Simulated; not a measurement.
**What other settings do to the phonons of Tl2Te (model cell, started as cuprite)**

Wanted: the effect of changed and faulty phonon settings on Tl2Te (model cell, started as cuprite).

Calculated with an electronic-structure code; DFT PBEsol, scalar-relativistic, plane waves, PAW.

The structure was built from a prototype and need not be the compound's stable phase.

In doubt: the program warns that the response may not be converged on this k-mesh (step 3), which bears on dielectric and field responses.

### 1. The structure

The structure is cubic, space group Pn-3m (No. 224). Conventional cell: a = 7.300 Å, b = 7.300 Å, c = 7.300 Å, α = 90.00°, β = 90.00°, γ = 90.00°. Nearest to Te lie 4 Tl at 3.16 Å. Tl has 2 Te at 3.16 Å nearest. Farther neighbours and most contacts between anions are not listed.

### 2. Modes at Γ

The cell comes from relaxations at this level that are not shown. The zone centre comes first: it holds the modes that light can see, as far as symmetry allows. No field response is asked.

Input file input.yaml:

```yaml
crystal:
  lattice:
    - [7.2996465413, 0.0, 0.0]
    - [0.0, 7.2996465413, 0.0]
    - [0.0, 0.0, 7.2996465413]
  atoms:
    - { symbol: Te, position: [0.0, 0.0, 0.0] }
    - { symbol: Te, position: [0.5, 0.5, 0.5] }
    - { symbol: Tl, position: [0.25, 0.25, 0.25] }
    - { symbol: Tl, position: [0.75, 0.75, 0.25] }
    - { symbol: Tl, position: [0.75, 0.25, 0.75] }
    - { symbol: Tl, position: [0.25, 0.75, 0.75] }
kpoints:
  mp_grid: { grid: [4, 4, 4] }
hamiltonian:
  xc: pbesol
scf:
  occupations: { method: gaussian, width: 0.01 }
output:
  eigenvalues: true
phonons:
  method: dfpt
```

Launch:

```
$ dft run input.yaml --threads 8 --pin off --max-ram 14336MiB --backend cpu --events-out ev --progress --plain --runs-dir out
```

Numbers of over 12 decimals in the logs are rounded to 6 here.

The log of the run:

```text
Engine: dft, aarch64-unknown-linux-gnu
Pseudopotentials: kind: paw
Pseudopotential: Te, paw, valence charge 16, recommended cutoff 420 eV (normal), Te.paw
Pseudopotential: Tl, paw, valence charge 13, recommended cutoff 420 eV (normal), Tl.paw
Functional definition: PBEsol
  exchange = pbesol_x
  correlation = pbesol_c
Crystal: 6 atoms, lattice volume = 388.960 Å³
Basis set: ecut = 420 eV, 7521 PW (Γ), exchange–correlation on 100×100×100 points (8 copies of the dense FFT grid, shifted against one another)
Bands: 51, of which v1, the nominal top of the filled ones, is band 42 counted from 1 (41 counted from 0)
Symmetry: 48 space group operations
k-points: 24 of 64 (irreducible under 2 space group operations, time reversal used)
Non-local potential: Te, projectors of the file, l = 0: 2, l = 1: 2, l = 2: 2, l = 3: 2
Non-local potential: Tl, projectors of the file, l = 0: 2, l = 1: 2, l = 2: 2, l = 3: 1
PAW form: soft (Blöchl's): semilocal exchange-correlation on the pseudo side does not see the compensation charge
PAW frozen core: Te, regenerated for the run's functional, and the local potential with it (the file was generated under x = pbe(κ = 0.804, μ = 0.219515), c = pbe(β = 0.066725))
PAW frozen core: Tl, regenerated for the run's functional, and the local potential with it (the file was generated under x = pbe(κ = 0.804, μ = 0.219515), c = pbe(β = 0.066725))
PAW one-centre angular grid: Te, 590 points (default); XC on 64 Gauss nodes
PAW one-centre angular grid: Tl, 590 points (default); XC on 64 Gauss nodes
Initial density: superposition of atomic densities (neutral atoms: chi_scale 0, normalization atom), corrected by the library's trained network
Initial wavefunctions: pseudopotential atomic-orbital guess
Functional: x = pbesol(κ = 0.804, μ = 0.123457), c = pbesol(β = 0.046)
SCF iter   1: F=—  HF=-58983.410589 eV  |F-HF|=—  |Δ(HF+E_count)|=         —  Δρ=3.48e-3  dr2=1.33e-1  ethr=1.77e-3  ⟨swp⟩=7.6  Hψ=4819  notcnv=0
preconditioner: auto → Resta (q_TF=auto, 2.113 Å⁻¹)  ε∞=3.0  [insulator: Δε(μ)=0.223 eV  Ē_g=10.739 eV  σ=0.010 eV  W_gap=1.00  n_scr=80 (ndim 8)  ℏωp=15.1 eV  f_vac=0.325  D(μ)=0.00/eV (n_scr^D=0)  ε∞_Penn≈3.0]
SCF iter   2: F=—  HF=-58983.383638 eV  |F-HF|=—  |Δ(HF+E_count)|=   2.70e-2  Δρ=1.20e-3  dr2=9.23e-3  ethr=1.58e-4  ⟨swp⟩=2.8  Hψ=1792  notcnv=0  defer=54
SCF iter   3: F=—  HF=-58983.386639 eV  |F-HF|=—  |Δ(HF+E_count)|=   3.00e-3  Δρ=4.67e-4  dr2=2.21e-3  ethr=1.10e-5  ⟨swp⟩=2.1  Hψ=2342  notcnv=0  defer=54
SCF iter   4: F=—  HF=-58983.388936 eV  |F-HF|=—  |Δ(HF+E_count)|=   2.30e-3  Δρ=1.66e-4  dr2=2.84e-4  ethr=2.63e-6  ⟨swp⟩=2.0  Hψ=1572  notcnv=0  defer=54
SCF iter   5: F=—  HF=-58983.389548 eV  |F-HF|=—  |Δ(HF+E_count)|=   6.13e-4  Δρ=4.50e-5  dr2=1.35e-5  ethr=3.38e-7  ⟨swp⟩=2.0  Hψ=1588  notcnv=0  defer=54
SCF iter   6: F=—  HF=-58983.389580 eV  |F-HF|=—  |Δ(HF+E_count)|=   3.13e-5  Δρ=1.48e-5  dr2=1.42e-6  ethr=1.60e-8  ⟨swp⟩=2.0  Hψ=1938  notcnv=0  defer=54
SCF iter   7: F=—  HF=-58983.389280 eV  |F-HF|=—  |Δ(HF+E_count)|=   3.00e-4  Δρ=2.73e-6  dr2=4.68e-8  ethr=1.69e-9  ⟨swp⟩=2.0  Hψ=1938  notcnv=0  defer=54
SCF iter   8: F=—  HF=-58983.389280 eV  |F-HF|=—  |Δ(HF+E_count)|=   2.66e-7  Δρ=6.35e-7  dr2=3.07e-9  ethr=5.58e-11  ⟨swp⟩=3.0  Hψ=2118  notcnv=0  defer=54
SCF iter   9: F=—  HF=-58983.389280 eV  |F-HF|=—  |Δ(HF+E_count)|=   1.15e-8  Δρ=1.54e-7  dr2=1.55e-10  ethr=3.66e-12  ⟨swp⟩=3.0  Hψ=2185  notcnv=0  defer=54
SCF iter  10: F=—  HF=-58983.389280 eV  |F-HF|=—  |Δ(HF+E_count)|=  9.46e-10  Δρ=4.99e-8  dr2=2.46e-11  ethr=1.00e-12  ⟨swp⟩=2.0  Hψ=1413  notcnv=0  defer=54
SCF iter  11: F=-58983.389280 eV  HF=-58983.389280 eV  |F-HF|=1.46e-11  |Δ(HF+E_count)|=    0.00e0  Δρ=1.25e-8  dr2=1.18e-12  ethr=1.00e-12  ⟨swp⟩=12.5  Hψ=6042  notcnv=0
SCF 1 converged in 11 iterations: F = -58983.389280 eV  dr2 = 1.18e-12
  greatest PAW one-centre occupation: 0.998 electrons in one spin orbital (limit 2), on the Te atom at site 1 (counted from 0), in its partial waves of l = 2
DFPT response loops at Γ: preconditioner auto → none (the input reference at scf.mixing.eps_inf says where Resta's filter doesn't serve); β = 0.50; Broyden in place of MSR1
SCF converged after 11 iterations
Free energy (F): -58983.389280 eV
Harris-Foulkes:  -58983.389280 eV  (|F-HF|=1.46e-11)
Internal energy: -58983.389280 eV  (E = F + TS)
E sigma→0 (E₀):  -58983.389280 eV
Fermi energy:    2.665399 eV
--- Per-component energies (eV) ---
  E_band       = -1060.777528
  E_kinetic    = 1686.871935
  E_local      = -9985.666337  (includes V_loc(G=0)·N_el)
  E_nonlocal   = 663.448344
  E_hartree    = 4594.956655
  E_xc         = -1158.862949
  E_vxc        = -771.573444  (∫ρ·V_xc dr)
  E_paw        = -49232.163647  (= ΣΔE_a)
  E_vpaw       = -1843.771118  (= ΣTr[D̂ρ^β])
  E_aug_tail   = -0.000236  (compensation charges beyond the density's cutoff)
  E_ewald      = -5552.875735
  E_core_change = 0.902691  (= ΣΔE_core)
  E_smearing   = -0.000000  (= −TS)
  E_closure    = 0.000000  (closes the sum)
  Σ components = -58983.389280   (vs F -58983.389280, Δ=0.00e0)
--- Band table (eV; the first three rows and the last of 24) ---
  k-point 0: bands = [... 38 lower, 0.4280, 2.5113, 2.5113, 2.5113, 2.7130, 2.7130, 4.4572, 4.4572, ... 5 higher]
  k-point 1: bands = [... 38 lower, 0.7629, 2.1288, 2.4042, 2.4042, 2.8794, 3.0931, 4.0312, 4.5067, ... 5 higher]
  k-point 2: bands = [... 38 lower, 1.4721, 1.4721, 2.3196, 2.3196, 3.3555, 3.3555, 3.6946, 3.6946, ... 5 higher]
  k-point 23: bands = [... 38 lower, 0.1845, 2.6174, 2.6174, 2.6174, 3.3616, 3.3616, 3.3616, 4.9361, ... 5 higher]
--- Phonons (Γ-DFPT): 2 representative perturbations + reference, on 24 of 64 k-points (Σ response iterations 6) ---
  k mesh reduced under 2 symmetry operations, with k and −k counted as one. Each operation leaves every solved perturbation unchanged. A smaller set is not used because it would not reduce the number of displacements times k-points to solve
  ASR residual: 8.085e-5 → 0.000e0 eV/Å²; symmetrization residual: 7.304e-5 eV/Å²
  ASR residual per site (eV/Å²): 6.30e-5 6.30e-5 8.08e-5 8.08e-5 8.08e-5 8.08e-5
  Γ frequencies (cm⁻¹): -54.61 -54.61 -54.61 -31.39 -31.39 -31.39 -16.79 -16.79 0.00 0.00 0.00 27.79 27.79 27.79 71.80 71.80 71.80 75.76
  non-analytic LO–TO correction: not included (Born effective charges unavailable; polar crystals: no LO–TO splitting at Γ)
```

Run time: 18 s. Hardware: 8 threads of Arm Neoverse V2, shared host; peak memory 2.3 GiB.

This step gave:

```yaml
gap_on_the_k_mesh: 0.09567 eV
volume_per_atom: 64.83 Å³
sum_rule_residual_before_enforcement: 8.08e-5 eV/Å²
point_group: m-3m
highest_optical_mode_at_the_zone_centre_no_lo_to_term: 75.76 cm⁻¹
lowest_optical_zone_centre_mode: -54.61 cm⁻¹
```

Without the LO-TO term. Patterns of degenerate modes are one choice out of their space. Modes at Γ, with each element's share of the kinetic energy (negative means imaginary):

| mode | frequency (cm⁻¹) | symmetry | Te % | Tl % |
| --- | --- | --- | --- | --- |
| 1 | -54.6 | T1u | 72 | 28 |
| 2 | -54.6 | T1u | 72 | 28 |
| 3 | -54.6 | T1u | 72 | 28 |
| 4 | -31.4 | T2u | 0 | 100 |
| 5 | -31.4 | T2u | 0 | 100 |
| 6 | -31.4 | T2u | 0 | 100 |
| 7 | -16.8 | Eu | 0 | 100 |
| 8 | -16.8 | Eu | 0 | 100 |
| 9 | 0.0 | acoustic | 24 | 76 |
| 10 | 0.0 | acoustic | 24 | 76 |
| 11 | 0.0 | acoustic | 24 | 76 |
| 12 | 27.8 | T1u | 4 | 96 |
| 13 | 27.8 | T1u | 4 | 96 |
| 14 | 27.8 | T1u | 4 | 96 |
| 15 | 71.8 | T2g | 100 | 0 |
| 16 | 71.8 | T2g | 100 | 0 |
| 17 | 71.8 | T2g | 100 | 0 |
| 18 | 75.8 | A2u | 0 | 100 |

Displacements in mode 3 (-54.6 cm⁻¹), the largest set to 1:
```
Te1 -0.03  1.00 -0.40
Te2 -0.03  1.00 -0.40
Tl3  0.08 -0.36  0.23
Tl4  0.17 -0.27  0.02
Tl5 -0.15 -0.26  0.01
Tl6 -0.06 -0.35  0.24
```

Displacements in mode 14 (27.8 cm⁻¹), the largest set to 1:
```
Te1  0.53  0.00 -0.02
Te2  0.53  0.00 -0.02
Tl3 -0.13 -0.94 -0.96
Tl4 -0.19 -1.00  0.97
Tl5 -0.14  0.94 -0.97
Tl6 -0.20  1.00  0.98
```

Before it was imposed, the acoustic sum rule was missed by 8.1e-5 eV/Å². Small misses are needed for a sound result but don't prove that mesh and cutoff are converged. The lowest optical mode is imaginary, 54.6i cm⁻¹, so the energy falls along it.

### 3. Phonons on a q mesh

Stability and thermal properties need the whole zone. Linear response on a 2×2×2 q mesh gives force constants as far as a supercell of that size would.

input.yaml, as its differences from that of step 2:

```diff
@@ -22 +22,8 @@
   method: dfpt
+  qmesh: [2, 2, 2]
+  temperatures: { t_max: 1000, t_step: 50 }
+  qpath:
+    path:
+      - [[0.0, 0.0, 0.0], [0.0, 0.5, 0.0], [0.5, 0.5, 0.0], [0.0, 0.0, 0.0], [0.5, 0.5, 0.5], [0.0, 0.5, 0.0]]
+      - [[0.5, 0.5, 0.5], [0.5, 0.5, 0.0]]
+    npoints: 10
```

The log of the run:

```text
Warning: phonons: the dynamical matrix that this run interpolates holds no multipole term above the dipole-dipole one, and a site of this crystal is no centre of inversion, so its interpolated transverse optical and acoustic branches and sound speeds can stay off near Gamma, and the density of states and the thermodynamics with them. What a run solves at a wave vector of phonons.qpoints, Gamma apart, where the deck admits one, is free of this, and under fd what a larger phonons.supercell samples
[...]
Crystal: 6 atoms, lattice volume = 388.960 Å³
Basis set: ecut = 420 eV, 7521 PW (Γ), exchange–correlation on 100×100×100 points (8 copies of the dense FFT grid, shifted against one another)
Bands: 51, of which v1, the nominal top of the filled ones, is band 42 counted from 1 (41 counted from 0)
Symmetry: 48 space group operations
k-points: 10 of 64
[...]
SCF iter   1: F=—  HF=-58983.410052 eV  |F-HF|=—  |Δ(HF+E_count)|=         —  Δρ=3.48e-3  dr2=1.33e-1  ethr=1.77e-3  ⟨swp⟩=7.6  Hψ=2017  notcnv=0
[...]
SCF iter  11: F=-58983.389280 eV  HF=-58983.389280 eV  |F-HF|=7.28e-12  |Δ(HF+E_count)|=  3.64e-11  Δρ=1.16e-8  dr2=1.09e-12  ethr=1.00e-12  ⟨swp⟩=12.5  Hψ=2511  notcnv=0
SCF 1 converged in 11 iterations: F = -58983.389280 eV  dr2 = 1.09e-12
[...]
iter 1 solved again at ethr=8.69e-8 eV; its pass at ethr=3.10e-3 eV (dr2=7.30e-5 eV) is discarded
SCF iter   1: F=—  HF=-58983.389580 eV  |F-HF|=—  |Δ(HF+E_count)|=         —  Δρ=1.62e-7  dr2=1.83e-10  ethr=8.69e-8  ⟨swp⟩=4.3  Hψ=3783  notcnv=0
eigensolver tolerance schedule: the retry pair's looser diagonalisation over-reported the residual by 398142.62 of it (diagonalisation noise at an unbounded share of the residual, at the tolerance the schedule requests for it); recorded, not acted on — ethr = c·dr2/N_el stays at c = 1.0e-1
[...]
SCF iter   2: F=—  HF=-58983.389280 eV  |F-HF|=—  |Δ(HF+E_count)|=   3.00e-4  Δρ=1.20e-7  dr2=1.53e-10  ethr=1.00e-12  ⟨swp⟩=3.4  Hψ=1313  notcnv=0
[...]
SCF iter   4: F=-58983.389280 eV  HF=-58983.389280 eV  |F-HF|=1.46e-11  |Δ(HF+E_count)|=  7.28e-11  Δρ=3.34e-8  dr2=8.29e-12  ethr=1.00e-12  ⟨swp⟩=2.0  Hψ=1157  notcnv=0
SCF 2 converged in 4 iterations: F = -58983.389280 eV  dr2 = 8.29e-12
k-points: 18 of 64 (irreducible under 8 space group operations, time reversal used)
[...]
SCF iter   3: F=-58983.389280 eV  HF=-58983.389280 eV  |F-HF|=4.37e-11  |Δ(HF+E_count)|=  5.09e-11  Δρ=7.85e-8  dr2=4.46e-11  ethr=1.00e-12  ⟨swp⟩=1.8  Hψ=1952  notcnv=0
SCF 3 converged in 3 iterations: F = -58983.389280 eV  dr2 = 4.46e-11
NSCF: frozen V_eff on 4 k-points
[...]
k-points: 40 of 216 (irreducible under 8 space group operations, time reversal used)
[...]
SCF iter   6: F=-58983.393247 eV  HF=-58983.393247 eV  |F-HF|=3.42e-10  |Δ(HF+E_count)|=   2.33e-8  Δρ=1.32e-7  dr2=6.90e-11  ethr=1.00e-12  ⟨swp⟩=10.8  Hψ=10222  notcnv=0
SCF 4 converged in 6 iterations: F = -58983.393247 eV  dr2 = 6.90e-11
[...]
WARN: field response: the 6×6×6 k-mesh looks too coarse for the field response at k = (0.0000, 0.0000, 0.0000), direct gap 0.206 eV: take ε∞, Z* and everything formed from them as unconverged in the mesh. The response there varies over an interband length of 4.17 Å as this mesh's differences read it, which a coarse mesh reads short; the mesh's real-space period, 43.8 Å, is under 14 times that, 58.4 Å: inside a basis, on 8×8×8 points, no mesh in reach settles the response, and the basis was left for a k-mesh; the unit cell's calculation goes to no denser one, since its bounds end there (phonons.dielectric has them); [rest of the remark cut]
[...]
SCF converged after 11 iterations
Free energy (F): -58983.389280 eV
[...]
Internal energy: -58983.389280 eV  (E = F + TS)
E sigma→0 (E₀):  -58983.389280 eV
Fermi energy:    2.665399 eV
[...]
--- Band table (eV; the first three rows and the last of 10) ---
  k-point 0: bands = [... 38 lower, 0.4280, 2.5113, 2.5113, 2.5113, 2.7130, 2.7130, 4.4572, 4.4572, ... 5 higher]
  k-point 1: bands = [... 38 lower, 0.7629, 2.1288, 2.4042, 2.4042, 2.8794, 3.0931, 4.0312, 4.5067, ... 5 higher]
  k-point 2: bands = [... 38 lower, 1.4721, 1.4721, 2.3196, 2.3196, 3.3555, 3.3555, 3.6946, 3.6946, ... 5 higher]
  k-point 9: bands = [... 38 lower, 0.1845, 2.6174, 2.6174, 2.6174, 3.3616, 3.3616, 3.3616, 4.9361, ... 5 higher]
--- Phonons (Γ-DFPT): 2 representative perturbations + reference (Σ response iterations 6) ---
  ASR residual: 5.570e-5 → 0.000e0 eV/Å²; symmetrization residual: 5.928e-5 eV/Å²
  ASR residual per site (eV/Å²): 1.41e-5 1.41e-5 5.57e-5 5.57e-5 5.57e-5 5.57e-5
[...]
Unit cell's response to a homogeneous field, on a k mesh of 6×6×6: 1 representative field direction (Σ response iterations 10)
  ε∞ (high-frequency dielectric tensor):
       12.392166    -0.000000     0.000000
        0.000000    12.392166     0.000000
       -0.000000     0.000000    12.392166
  ε⁰ (static dielectric tensor): not given — the deck does not say what the cell's rigid motions are, and on a molecule in a box or a wire the rigid rotations would enter the sum over the modes at Γ. For a crystal or a slab, whose only rigid motions are the translations, set phonons.rigid_motions: translations.
  Born effective charges Z* (e; rows j = field, columns β = displacement):
    site 0:
        -5.80622    0.00000    0.00000
        -0.00000   -5.80622    0.00000
         0.00000   -0.00000   -5.80622
    site 1:
        -5.80622    0.00000    0.00000
        -0.00000   -5.80622    0.00000
         0.00000   -0.00000   -5.80622
    site 2:
         2.90311    1.75743    1.75743
         1.75743    2.90311    1.75743
         1.75743    1.75743    2.90311
    site 3:
         2.90311    1.75743   -1.75743
         1.75743    2.90311   -1.75743
        -1.75743   -1.75743    2.90311
    site 4:
         2.90311   -1.75743    1.75743
        -1.75743    2.90311   -1.75743
         1.75743   -1.75743    2.90311
    site 5:
         2.90311   -1.75743   -1.75743
        -1.75743    2.90311    1.75743
        -1.75743    1.75743    2.90311
  Z* charge neutrality: 8.614e-5 e pre-enforcement
  k-mesh period / interband length: 43.8 Å / 4.17 Å = 10.50 at k = (0.0000, 0.0000, 0.0000), direct gap 0.206 eV — UNDER 14: by this measure the k-mesh is too coarse for the response
  optical modes at Γ without the LO–TO term, one row a degenerate level:
      ω (cm⁻¹)  modes    IR ((D/Å)²/amu)
        -54.61      3            36.3672
        -31.38      3             0.0000
        -16.79      2             0.0000
         27.79      3            19.9887
         71.81      3             0.0000
         75.76      1             0.0000
  optical modes at Γ + LO–TO along q̂ = [1.0000, 0.0000, 0.0000]:
      ω (cm⁻¹)  modes    IR ((D/Å)²/amu)
        -54.61      2            24.2448
        -31.38      3             0.0000
        -31.33      1             0.9831
        -16.79      2             0.0000
         27.79      2            13.3258
         71.81      3             0.0000
         75.76      1             0.0000
         84.17      1            17.8022
  optical modes at Γ + LO–TO along q̂ = [0.0000, 1.0000, 0.0000]:
      ω (cm⁻¹)  modes    IR ((D/Å)²/amu)
        -54.61      2            24.2448
        -31.38      3             0.0000
        -31.33      1             0.9831
        -16.79      2             0.0000
         27.79      2            13.3258
         71.81      3             0.0000
         75.76      1             0.0000
         84.17      1            17.8022
  optical modes at Γ + LO–TO along q̂ = [0.0000, 0.0000, 1.0000]:
      ω (cm⁻¹)  modes    IR ((D/Å)²/amu)
        -54.61      2            24.2448
        -31.38      3             0.0000
        -31.33      1             0.9831
        -16.79      2             0.0000
         27.79      2            13.3258
         71.81      3             0.0000
         75.76      1             0.0000
         84.17      1            17.8022
--- Phonons (arbitrary-q DFPT): 4 irreducible q on the 2×2×2 mesh ---
  q = [0.0000, 0.0000, 0.0000] (star 1, of the zone-centre solve; hermiticity 6.96e-5, symmetrization 2.32e-11): -54.61 -54.61 -54.61 -31.38 -31.38 -31.38 -16.79 -16.79 -0.00 0.00 0.00 27.79 27.79 27.79 71.81 71.81 71.81 75.76
  q = [0.0000, 0.0000, -0.5000] (star 3, 4 solved perturbations in 105 linear systems a pass and spin channel, the states on 36 of 64 k-point pairs; hermiticity 5.05e-5, symmetrization 8.89e-11): -33.57 -33.57 -28.70 -28.70 -23.10 -23.10 -16.93 -16.93 8.97 8.97 35.59 35.59 42.34 42.34 68.97 68.97 86.00 86.00
[...]
sum rule: each row above includes the acoustic sum rule's correction from the zone centre's row sums; it moved no ω² by more than (0.41 cm⁻¹)²
  mesh force constants: q→R imaginary residual 1.79e-17; ASR residual 5.570e-5 → 0.000e0 eV/Å²; symmetrization residual 1.554e-15 eV/Å²
  interpolated dispersion: 63 rows × 18 modes
  density of states and harmonic sums: on the 10×10×10 q-mesh, interpolated from the force constants of a 2×2×2 supercell (with the dipole–dipole term)
  largest difference from the sums on the solved wave vectors: F 3.42e-1 eV, S 4.16e-4 and C_V 7.39e-5 eV/K
  zero-point energy: 0.028422 eV/cell   skipped modes (ω ≤ 0): 493, of them read as no rigid motion or as one in doubt: 490 (8.639e0 modes/cell left out, lowest -55.34 cm⁻¹)   left out of the sums: 4.80e-1 of the cell's modes: C_V's classical limit lies that fraction below 3 k_B per atom; for a crystal, a wire or a layer, F and S can be off by more, and a phonons.interpolated_qmesh denser along its periods is the remedy for the sampling
```

It took 2.5 min on 8 threads; peak memory 3.5 GiB.

Numbers from this step:

```yaml
sum_rule_residual_before_enforcement: 5.57e-5 eV/Å²
lowest_frequency_on_the_path: -55.34 cm⁻¹
highest_frequency_on_the_path_or_at_a_solved_wavevector: 94.3 cm⁻¹
lowest_mode_on_the_q_mesh_acoustic_modes_at_gamma_apart: -55.34 cm⁻¹
```

Frequencies (cm⁻¹) solved at each irreducible wavevector; negative means imaginary. Frequencies by wavevector, by row:

| q in reciprocal lattice units | star | mode 1 | mode 2 | mode 3 | mode 4 | mode 16 | mode 17 | mode 18 |
| --- | --- | --- | --- | --- | --- | --- | --- | --- |
| 0 0 0 | 1 | -54.6 | -54.6 | -54.6 | -31.4 | 71.8 | 71.8 | 75.8 |
| 0 0 -0.5 | 3 | -33.6 | -33.6 | -28.7 | -28.7 | 69 | 86 | 86 |
| 0 -0.5 -0.5 | 3 | -30.4 | -30.4 | -24.3 | -24.3 | 73.5 | 82.1 | 82.1 |
| -0.5 -0.5 -0.5 | 1 | -55.3 | -55.3 | -55.3 | -34.7 | 78.8 | 78.8 | 78.8 |

Symmetry leaves 4 wavevectors to solve. The lowest mode among them, the acoustic zeros apart, lies at q = (-0.5, -0.5, -0.5) and is imaginary, 55.3i cm⁻¹, so the energy falls along it.

(Continued in part 2 of 2.)

[Logs are printed without paths, hosts, clocks, repeated set-up lines and the standing remarks that a program may print on its own settings, such as how far it seeks lower states.]

[Hosts, paths, dates, database ids (printed as entryN), source tags and the programs' standing remarks are cut or masked in the printed files.]
